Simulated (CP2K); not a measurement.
# Inner-shell spectrum of formylketene, part 3 of 3

Wanted: line positions and strengths at the C K and O K edges of formylketene.

CP2K 2026.2; core excitations of formylketene by linear-response TDDFT with core-valence separation.

So far. Step 6 (GW2X correction, O K edge): Against PBEh(45%) in aug-cc-pVDZ, the leading lines move by +4.73 eV (O1, to 533.19) and +4.71 eV (O5, to 531.12). Step 8 (Another functional, O K edge): Against PBEh(45%) in aug-cc-pVDZ, the leading lines move by +5.64 eV (O1, to 534.10) and +5.70 eV (O5, to 532.11); the strength of O1's goes from 0.0425 to 0.0474. The next line of O1 over the strength cut lies 2.92 eV higher, against 2.37.

### 9. Another basis, C K edge

Level of this step: core excitations by linear-response TDDFT with core-valence separation, all-electron GAPW, PBEh(45%) (CP2K).

Changed: basis from aug-cc-pVDZ to 6-311G**.

run.inp

```
&GLOBAL
  PROJECT mol
  RUN_TYPE ENERGY
  PRINT_LEVEL LOW
  PREFERRED_DIAG_LIBRARY SCALAPACK
&END GLOBAL
&FORCE_EVAL
  &DFT
    BASIS_SET_FILE_NAME EMSL_BASIS_SETS
    POTENTIAL_FILE_NAME POTENTIAL
    AUTO_BASIS RI_XAS MEDIUM
    CHARGE 0
    &MGRID
      CUTOFF 300
      REL_CUTOFF 50
      NGRIDS 5
    &END MGRID
    &QS
      METHOD GAPW
    &END QS
    &POISSON
      PERIODIC NONE
      PSOLVER WAVELET
    &END POISSON
    &SCF
      SCF_GUESS ATOMIC
      EPS_SCF 1.0E-07
      MAX_SCF 60
    &END SCF
    &XC
      &XC_FUNCTIONAL
        &HYB_GGA_XC_PBEH
          _BETA 0.45
        &END HYB_GGA_XC_PBEH
      &END XC_FUNCTIONAL
      &HF
        FRACTION 0.45
        &MEMORY
          MAX_MEMORY 4800
        &END MEMORY
      &END HF
    &END XC
    &XAS_TDP
      &DONOR_STATES
        DEFINE_EXCITED BY_INDEX
        ATOM_LIST 2 3 4
        STATE_TYPES 1s 1s 1s
        N_SEARCH 5
        LOCALIZE
      &END DONOR_STATES
      TAMM_DANCOFF T
      N_EXCITED 30
      GRID C 150 200
      &KERNEL
        RI_REGION 3
        &XC_FUNCTIONAL
          &HYB_GGA_XC_PBEH
            _BETA 0.45
          &END HYB_GGA_XC_PBEH
        &END XC_FUNCTIONAL
        &EXACT_EXCHANGE
          FRACTION 0.45
        &END EXACT_EXCHANGE
      &END KERNEL
    &END XAS_TDP
    &LOCALIZE
    &END LOCALIZE
  &END DFT
  &SUBSYS
    &CELL
      ABC 12 12 12
      PERIODIC NONE
    &END CELL
    &TOPOLOGY
      &CENTER_COORDINATES
      &END CENTER_COORDINATES
    &END TOPOLOGY
    &COORD
      O     2.122516   -0.416816   -1.246868
      C     1.292296   -0.054697   -0.512071
      C     0.310359    0.329075    0.303891
      C    -1.062766   -0.172447    0.148132
      O    -1.452361   -0.967808   -0.699517
      H     0.549515    1.031539    1.099684
      H    -1.759559    0.251154    0.906749
    &END COORD
    &KIND O
      BASIS_SET 6-311G**
      POTENTIAL ALL
    &END KIND
    &KIND C
      BASIS_SET 6-311G**
      POTENTIAL ALL
    &END KIND
    &KIND H
      BASIS_SET 6-311G**
      POTENTIAL ALL
    &END KIND
  &END SUBSYS
&END FORCE_EVAL
```

Command:

```bash
OMP_NUM_THREADS=2 cp2k.psmp -i run.inp -o run.out
```

Numbers of over 12 decimals in the logs are rounded to 6 here.

Output:

```text
 [... SCF ...]
 Total energy:                                              -265.696390
 [...]
  # Start of calculations for donor state of type 1s for atom   3 of kind C
    The following localized MO(s) have been associated with the donor state(s)
    based on the overlap with the components of a minimal STO basis:
                                             Spin   MO index     overlap(sum)
                                                1          5          0.99968
[...]
Mulliken population analysis retricted to the associated MO(s) yields:
                                                  Spin  MO index     charge
                                                     1         3      1.001
    Calculations done:
    First singlet XAS excitation energy (eV):                282.124723
  !===========================================================================!
  !     End of TDDFPT driven X-rays absorption spectroscopy calculations      !
  !===========================================================================!
 ENERGY| Total FORCE_EVAL ( QS ) energy [hartree]           -265.696390
```

Elapsed: 39 s, on 2 threads of Arm Neoverse V1, shared host; peak memory 1.1 GiB; 61 s of CPU time.

Against PBEh(45%) in aug-cc-pVDZ, the leading lines move by -0.35 eV (C2, to 282.12) and -0.24 eV (C4, to 281.81). For C3 the rule picks another line of the list in the two runs, so no shift is given. The next line of C2 over the strength cut lies 2.03 eV higher, against 1.95.

```tsv
atom	energy (eV)	states	strength, one atom
C2 (bonded to C and O)	282.12	1	0.0775
	284.15	1	0.0682
	289.66	1	0.0108
	292.08	1	0.0016
C3 (bonded to 2 C and H)	282.23	1	0.0071
	284.59	1	0.0431
	285.11	1	0.0173
	286.73	1	0.0363
C4 (bonded to C, O and H)	281.81	1	0.0665
	284.71	1	0.0097
	287.25	1	0.0352
	288.09	1	0.0097
```

### 10. Another basis, O K edge

Changed: basis from aug-cc-pVDZ to pc-2.

run.inp

```
&GLOBAL
  PROJECT mol
  RUN_TYPE ENERGY
  PRINT_LEVEL LOW
  PREFERRED_DIAG_LIBRARY SCALAPACK
&END GLOBAL
&FORCE_EVAL
  &DFT
    BASIS_SET_FILE_NAME EMSL_BASIS_SETS
    POTENTIAL_FILE_NAME POTENTIAL
    AUTO_BASIS RI_XAS MEDIUM
    CHARGE 0
    &MGRID
      CUTOFF 300
      REL_CUTOFF 50
      NGRIDS 5
    &END MGRID
    &QS
      METHOD GAPW
    &END QS
    &POISSON
      PERIODIC NONE
      PSOLVER WAVELET
    &END POISSON
    &SCF
      SCF_GUESS ATOMIC
      EPS_SCF 1.0E-07
      MAX_SCF 60
    &END SCF
    &XC
      &XC_FUNCTIONAL
        &HYB_GGA_XC_PBEH
          _BETA 0.45
        &END HYB_GGA_XC_PBEH
      &END XC_FUNCTIONAL
      &HF
        FRACTION 0.45
        &MEMORY
          MAX_MEMORY 4800
        &END MEMORY
      &END HF
    &END XC
    &XAS_TDP
      &DONOR_STATES
        DEFINE_EXCITED BY_INDEX
        ATOM_LIST 1 5
        STATE_TYPES 1s 1s
        N_SEARCH 5
        LOCALIZE
      &END DONOR_STATES
      TAMM_DANCOFF T
      N_EXCITED 30
      GRID O 150 200
      &KERNEL
        RI_REGION 3
        &XC_FUNCTIONAL
          &HYB_GGA_XC_PBEH
            _BETA 0.45
          &END HYB_GGA_XC_PBEH
        &END XC_FUNCTIONAL
        &EXACT_EXCHANGE
          FRACTION 0.45
        &END EXACT_EXCHANGE
      &END KERNEL
    &END XAS_TDP
    &LOCALIZE
    &END LOCALIZE
  &END DFT
  &SUBSYS
    &CELL
      ABC 12 12 12
      PERIODIC NONE
    &END CELL
    &TOPOLOGY
      &CENTER_COORDINATES
      &END CENTER_COORDINATES
    &END TOPOLOGY
    &COORD
      O     2.122516   -0.416816   -1.246868
      C     1.292296   -0.054697   -0.512071
      C     0.310359    0.329075    0.303891
      C    -1.062766   -0.172447    0.148132
      O    -1.452361   -0.967808   -0.699517
      H     0.549515    1.031539    1.099684
      H    -1.759559    0.251154    0.906749
    &END COORD
    &KIND O
      BASIS_SET pc-2
      POTENTIAL ALL
    &END KIND
    &KIND C
      BASIS_SET pc-2
      POTENTIAL ALL
    &END KIND
    &KIND H
      BASIS_SET pc-2
      POTENTIAL ALL
    &END KIND
  &END SUBSYS
&END FORCE_EVAL
```

Output:

```text
 [... SCF ...]
 Total energy:                                              -265.735265
 [...]
  # Start of calculations for donor state of type 1s for atom   1 of kind O
    The following localized MO(s) have been associated with the donor state(s)
    based on the overlap with the components of a minimal STO basis:
                                             Spin   MO index     overlap(sum)
                                                1          1          0.99908
[...]
Mulliken population analysis retricted to the associated MO(s) yields:
                                                  Spin  MO index     charge
                                                     1         2      1.000
    Calculations done:
    First singlet XAS excitation energy (eV):                525.808775
  !===========================================================================!
  !     End of TDDFPT driven X-rays absorption spectroscopy calculations      !
  !===========================================================================!
 ENERGY| Total FORCE_EVAL ( QS ) energy [hartree]           -265.735265
```

The job ended after 60 s (2 threads; peak memory 1.6 GiB).

Against PBEh(45%) in aug-cc-pVDZ, the leading lines move by -0.59 eV (O1, to 527.87) and -0.60 eV (O5, to 525.81); the strength of O1's goes from 0.0425 to 0.0445.

```tsv
atom	energy (eV)	states	strength, one atom
O1 (bonded to C)	527.87	1	0.0445
	530.24	1	0.0280
	533.65	1	0.0052
	535.46	1	0.0045
O5 (bonded to C)	525.81	1	0.0428
	531.58	1	0.0029
	532.40	1	0.0024
	532.52	1	0.0037
```

### 11. The C K edge level by level

```tsv
level	exact exchange (%)	C2 (eV)	C3 (eV)	C4 (eV)
PBEh(45%)	45	282.47	284.74*	282.05
PBEh(60%)	60	286.06	289.13*	285.74
PBEh(45%) + GW2X	45	289.34	290.59*	288.71
```

Leading lines; a star marks one with a weaker line over the strength cut below it.

### 12. The O K edge level by level

```tsv
level	exact exchange (%)	O1 (eV)	O5 (eV)
PBEh(45%)	45	528.46	526.41
PBEh(60%)	60	534.10	532.11
PBEh(45%) + GW2X	45	533.19	531.12
```

Leading lines.

### 13. Results

```json
{
 "C 1s ionisation energy, PBEh(45%) + GW2X": "C2 297.71, C3 292.95 and C4 295.75 eV",
 "O 1s ionisation energy, PBEh(45%) + GW2X": "O1 540.81 and O5 537.81 eV",
 "C K edge, leading lines, PBEh(45%) + GW2X": "C2 289.34 eV, C3 290.59 eV and C4 288.71 eV",
 "O K edge, leading lines, PBEh(45%) + GW2X": "O1 533.19 eV and O5 531.12 eV"
}
```

In words: At the C K edge the leading line of C2 moves from 282.5 eV (PBEh(45%)) to 286.1 eV (PBEh(60%)); with GW2X it lies at 289.3 eV (PBEh(45%)). At PBEh(45%) + GW2X the leading lines run from C4 (bonded to C, O and H) to C3 (bonded to 2 C and H) over 1.88 eV. At the O K edge the leading line of O1 moves from 528.5 eV (PBEh(45%)) to 534.1 eV (PBEh(60%)); with GW2X it lies at 533.2 eV (PBEh(45%)). At PBEh(45%) + GW2X the leading lines run from O5 (bonded to C) to O1 (bonded to C) over 2.07 eV. Lines are vertical, at one geometry, with no vibrational structure. GW2X ionisation energies and lines can be off by 1 to 2 eV either way, and a good line position may hide errors that cancel. These values hold no scalar relativity, about 0.1 eV for C 1s. Rydberg lines, and the discretised continuum above threshold, depend on the basis and the box.

[Banner, clock and machine lines of the logs are left out without a mark of their own.]

[Logs are printed without paths, hosts, clocks, repeated set-up lines and the standing remarks that a program may print on its own settings, such as how far it seeks lower states.]

[Hosts, paths, dates, database ids (printed as entryN), source tags and the programs' standing remarks are cut or masked in the printed files.]
